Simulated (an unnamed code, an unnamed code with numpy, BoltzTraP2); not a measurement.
# Band extrema and thermoelectric coefficients of Sr2TeSe (invented, alpha-NaFeO2 type), part 3 of 3

How do electrons and holes move in Sr2TeSe (invented, alpha-NaFeO2 type)? Find the band edges, their curvature and the transport coefficients against doping.

unnamed code; DFT PBE, scalar-relativistic, plane waves, PAW.

So far. Step 7 (Curvature at the band edges): The refined gap is 1.825 eV, 34 meV under the value on the ground-state mesh, which misses an extremum. Spin–orbit coupling is left out, and with these heavy atoms it can move the edges and change the masses. Step 8 (Boltzmann transport at constant relaxation time): The thermal density-of-states mass of electrons, 0.99 mₑ, agrees with 0.97 mₑ from the curvature and the valley count.

## 9. BoltzTraP2

A public code on the same bands checks the own sums.

This step: DFT PBE, scalar-relativistic, plane waves, PAW; rigid bands, constant relaxation time (BoltzTraP2 26.3.1).

Command:

```bash
btp2 -vv -n 2 interpolate -m 5 -e -0.1 -E 0.1 boltztrap.boltztrap
btp2 -vv -n 2 integrate interpolation.bt2 300:801:250
```

Numbers of over 12 decimals in the logs are rounded to 6 here.

Log:

```text
[... loader messages cut ...]
INFO    │ successfully loaded a VASP calculation
INFO    │ Fermi energy: 0.276497
INFO    │ Number of independent second-order linear response tensors: 2
INFO    │ Nvalence (before BANDANA) = 52.0
INFO    │ BANDANA output
INFO    │ 21 0.163358 0.197610 True
INFO    │ 22 0.178142 0.199515 True
INFO    │ 23 0.185882 0.235533 True
INFO    │ 24 0.195581 0.242967 True
INFO    │ 25 0.199851 0.242967 True
INFO    │ 26 0.310029 0.387765 True
INFO    │ 27 0.355779 0.403275 True
INFO    │ 28 0.370860 0.434939 True
INFO    │ 29 0.370860 0.444190 True
INFO    │ Nvalence (after BANDANA chops off low and high lying bands) = 10.0
INFO    │ there are 580 irreducible k points in the input
INFO    │ 2900 irreducible k points have been requested
INFO    │ 12 unique rotations
INFO    │ 34800 total k points in the sphere
INFO    │ 3055 irreducible k points have been generated
INFO    │ the interpolation took 0.613 s
INFO    │ about to save the results to <dir>
INFO    │ saving the results took 0.105 s
INFO    │ successfully loaded a BT2 calculation
INFO    │ Fermi energy: 0.276497
INFO    │ sucessfully loaded interpolation.bt2
INFO    │ rebuilding the bands took 0.738 s
INFO    │ computing the DOS took 0.315 s
INFO    │ smoothing the DOS took 0.000357 s
INFO    │ Temperatures: [300. 550. 800.]
INFO    │ Fermi level from DFT: 0.276497
INFO    │ Refined Fermi level: 0.276471
INFO    │ Intrinsic chemical potential for each T: [0.27647083 0.27647083 0.27647083]
INFO    │ Chemical potentials: [0.18682206 0.18729639 0.18777072 0.18824505 0.18871939 0.18919372
INFO    │  ...
INFO    │ computing the FD moments took 0.0701 s
INFO    │ trace output file: interpolation.trace
INFO    │ conductivity/seebeck output file: interpolation.condtens
INFO    │ Hall coefficient output file: interpolation.halltens
INFO    │ JSON output file: interpolation.btj
```

Wall time 3.8 s (2 threads of AMD EPYC 9R45, shared host); peak memory 1.4 GiB; 4.7 s of CPU time.

Resolved: 1.6 or more steps of the interpolation mesh to the thermal or Fermi wavevector, and some 400 points in the thermal shell; interpolated between the rows of .condtens and .halltens to the stated doping; y agrees with x. Transport, by row:

```csv
T (K),"doping (cm^-3, + holes)",mu - E_VBM (eV),S x (uV/K),S z (uV/K),sigma/tau x (1/(Ω m s)),sigma/tau z (1/(Ω m s)),kappa_e/tau x (W/(m K s)),kappa_e/tau z (W/(m K s)),"R_H xyz, B along z (cm³/C)",resolved by the mesh
300,-1.00e21,2.172,-29.6,-29.9,6.32e19,6.23e19,4.56e14,4.47e14,-0.00545,yes
300,-3.00e20,1.983,-64.4,-65.1,2.04e19,2.00e19,1.40e14,1.37e14,-0.0181,yes
300,-1.00e20,1.896,-119.8,-120.4,7.06e18,6.89e18,4.49e13,4.38e13,-0.0547,yes
300,-3.00e19,1.841,-200.8,-201.1,2.20e18,2.14e18,1.29e13,1.27e13,-0.181,yes
300,-1.00e19,1.805,-288.7,-288.2,7.48e17,7.29e17,4.19e12,4.14e12,-0.539,yes
300,-1.00e18,1.742,-484,-482.8,7.54e16,7.38e16,4.12e11,4.10e11,-5.38,yes
300,1.00e18,0.0865,502.1,504,4.71e16,2.84e16,2.62e11,1.60e11,9.34,yes
300,1.00e19,0.0243,307.2,309.2,4.65e17,2.81e17,2.62e12,1.60e12,0.922,yes
300,3.00e19,-0.0096,219.6,221.5,1.36e18,8.26e17,7.87e12,4.82e12,0.301,yes
300,1.00e20,-0.0584,135.2,136.8,4.26e18,2.61e18,2.65e13,1.63e13,0.0862,yes
300,3.00e20,-0.1272,78,81.2,1.14e19,7.02e18,7.57e13,4.80e13,0.0265,yes
300,1.00e21,-0.2472,48.3,45.6,2.98e19,1.96e19,2.16e14,1.28e14,0.0068,yes
550,-1.00e21,2.167,-54.6,-55.2,6.27e19,6.18e19,7.90e14,7.82e14,-0.00545,yes
550,-3.00e20,1.973,-111,-111.4,2.02e19,1.98e19,2.34e14,2.30e14,-0.0182,yes
550,-1.00e20,1.873,-183.8,-184.3,6.94e18,6.78e18,7.52e13,7.37e13,-0.0545,yes
550,-3.00e19,1.798,-277.7,-278.2,2.12e18,2.07e18,2.21e13,2.17e13,-0.182,yes
550,-1.00e19,1.741,-369.3,-369.7,7.11e17,6.94e17,7.31e12,7.18e12,-0.544,yes
550,-1.00e18,1.629,-566.3,-566.6,7.13e16,6.96e16,7.27e11,7.15e11,-5.44,yes
550,1.00e18,0.2083,593.5,595,4.07e16,2.49e16,4.24e11,2.52e11,8.76,yes
550,1.00e19,0.0976,396.5,397.9,4.04e17,2.48e17,4.25e12,2.52e12,0.871,yes
550,3.00e19,0.042,304.8,306.1,1.20e18,7.35e17,1.27e13,7.55e12,0.288,yes
550,1.00e20,-0.0266,210.6,211.5,3.84e18,2.36e18,4.23e13,2.48e13,0.0839,yes
550,3.00e20,-0.1067,138.1,137.6,1.05e19,6.53e18,1.24e14,7.07e13,0.0264,yes
550,1.00e21,-0.2322,86.3,72.6,2.87e19,1.78e19,3.67e14,1.85e14,0.00705,yes
800,-1.00e21,2.158,-78.1,-78.8,6.19e19,6.11e19,1.09e15,1.08e15,-0.00546,yes
800,-3.00e20,1.954,-147.5,-148.1,1.98e19,1.95e19,3.18e14,3.13e14,-0.0182,yes
800,-1.00e20,1.839,-228.5,-229.1,6.78e18,6.64e18,1.03e14,1.02e14,-0.0546,yes
800,-3.00e19,1.741,-326.6,-327.2,2.06e18,2.01e18,3.06e13,3.01e13,-0.182,yes
800,-1.00e19,1.661,-419.6,-420.2,6.88e17,6.74e17,1.02e13,1.00e13,-0.546,yes
800,-1.00e18,1.501,-617.2,-617.7,6.90e16,6.75e16,1.01e12,9.97e11,-5.46,yes
800,1.00e18,0.3513,657.1,651.2,3.56e16,2.16e16,5.61e11,2.86e11,8.45,yes
800,1.00e19,0.1915,459.6,453.5,3.54e17,2.16e17,5.62e12,2.86e12,0.843,yes
800,3.00e19,0.1134,366.7,360.3,1.05e18,6.42e17,1.68e13,8.54e12,0.279,yes
800,1.00e20,0.0224,268.9,261.4,3.42e18,2.08e18,5.56e13,2.79e13,0.0823,yes
800,3.00e20,-0.0735,189.1,178.2,9.59e18,5.81e18,1.62e14,7.87e13,0.0263,yes
800,1.00e21,-0.2099,122.3,99.1,2.73e19,1.58e19,4.85e14,2.20e14,0.00718,yes
```

Where its mesh resolves the carriers it lies within 3 µV/K of the own sums, in the mean over directions.

## 10. Transport again, with the gap or the interpolation changed

Another number of star functions tests whether the interpolation has settled.

This step: DFT PBE, scalar-relativistic, plane waves, PAW (unnamed code with numpy post-processing).

Numbers from this step:

```
hole density-of-states mass at 300 K     : 1.1 m_e, all valleys
electron density-of-states mass at 300 K : 0.985 m_e, all valleys; rough where light
```

Mean of the diagonal. The Seebeck coefficient by n-type doping:

```csv
n-type doping (cm^-3),300 K (μV/K),600 K (μV/K),900 K (μV/K)
1.0e17,-681,-777,-832
1.0e18,-483,-579,-634
3.0e18,-389,-484,-539
1.0e19,-288,-382,-436
3.0e19,-201,-290,-342
1.0e20,-120,-194,-243
3.0e20,-65.7,-119,-160
1.0e21,-29.8,-59.6,-87.3
```

Mean of the diagonal. Table of Seebeck coefficient by p-type doping:

```csv
p-type doping (cm^-3),300 K (μV/K),600 K (μV/K),900 K (μV/K)
1.0e17,704,807,873
1.0e18,506,608,675
3.0e18,412,514,581
1.0e19,310,411,478
3.0e19,221,319,384
1.0e20,136,223,285
3.0e20,79.2,148,202
1.0e21,46.6,88.2,127
```

Settings: bands on 18×18×18 points, 673 star functions (1 a point), sums on 70×70×70; no shift of the gap.

For p-type 1e18 cm⁻³ at 900 K the Seebeck coefficient goes from 675 to 675 µV/K.

## 11. What came out

| Quantity | Value |
| --- | --- |
| gap | 1.825 eV, indirect |
| valence-band maximum | Γ |
| conduction-band minimum | F |
| electron masses (mₑ) | 0.273, 0.283, 1.3 |
| electron valleys | 3 |
| hole masses along [100], from the top branch down (mₑ) | 0.889, 0.19 |
| hole masses along [001], from the top branch down (mₑ) | 0.842, 0.842 |
| Seebeck coefficient at 300 K, n-type 1e19 cm⁻³ (x, y, z) | -290, -290, -292 µV/K |
| Seebeck coefficient at 300 K, p-type 1e19 cm⁻³ (x, y, z) | 310, 310, 310 µV/K |

Sr2TeSe (invented, alpha-NaFeO2 type) has an indirect gap of 1.82 eV at this level, from Γ to F, with conductivity masses of 0.38 mₑ (from the curvature) for electrons and 0.7 mₑ (thermal average) for holes. The conduction valley is strongly anisotropic: its heaviest mass is 4.8 times its lightest. The valence top is 2-fold degenerate, so holes have several branches whose masses depend on direction. At 1e20 cm⁻³ and 300 K the power factor over τ is larger for electrons, by a factor of 1.5; equal relaxation times are assumed, which favours heavy bands. BoltzTraP2 and the finer own interpolation differ by 1 µV/K in the median over 12 shared points, 3 at most. Between 1e17 and 1e18 cm⁻³ the Seebeck coefficient of holes falls by 198 µV/K, the (k/e) ln 10 = 198 µV/K a decade of a non-degenerate gas. The Lorenz number goes from 1.84 there (1.86 for one parabolic band at constant τ) to 2.36 at 1e21 cm⁻³, near the degenerate limit of 2.44, in 1e-8 V²/K². Semilocal functionals usually give gaps that are too small, and light masses that are too light along with them. Spin–orbit coupling is left out, which can shift and split bands of the heavier elements. The structure was built on a prototype and is not known to exist; its stability against other structures was not tested.

[Launcher and loader lines and one remark on files are left out of these logs.]

[Logs are printed without paths, hosts, clocks, repeated set-up lines and the standing remarks that a program may print on its own settings, such as how far it seeks lower states.]

[Hosts, paths, dates, database ids (printed as entryN), source tags and the programs' standing remarks are cut or masked in the printed files.]
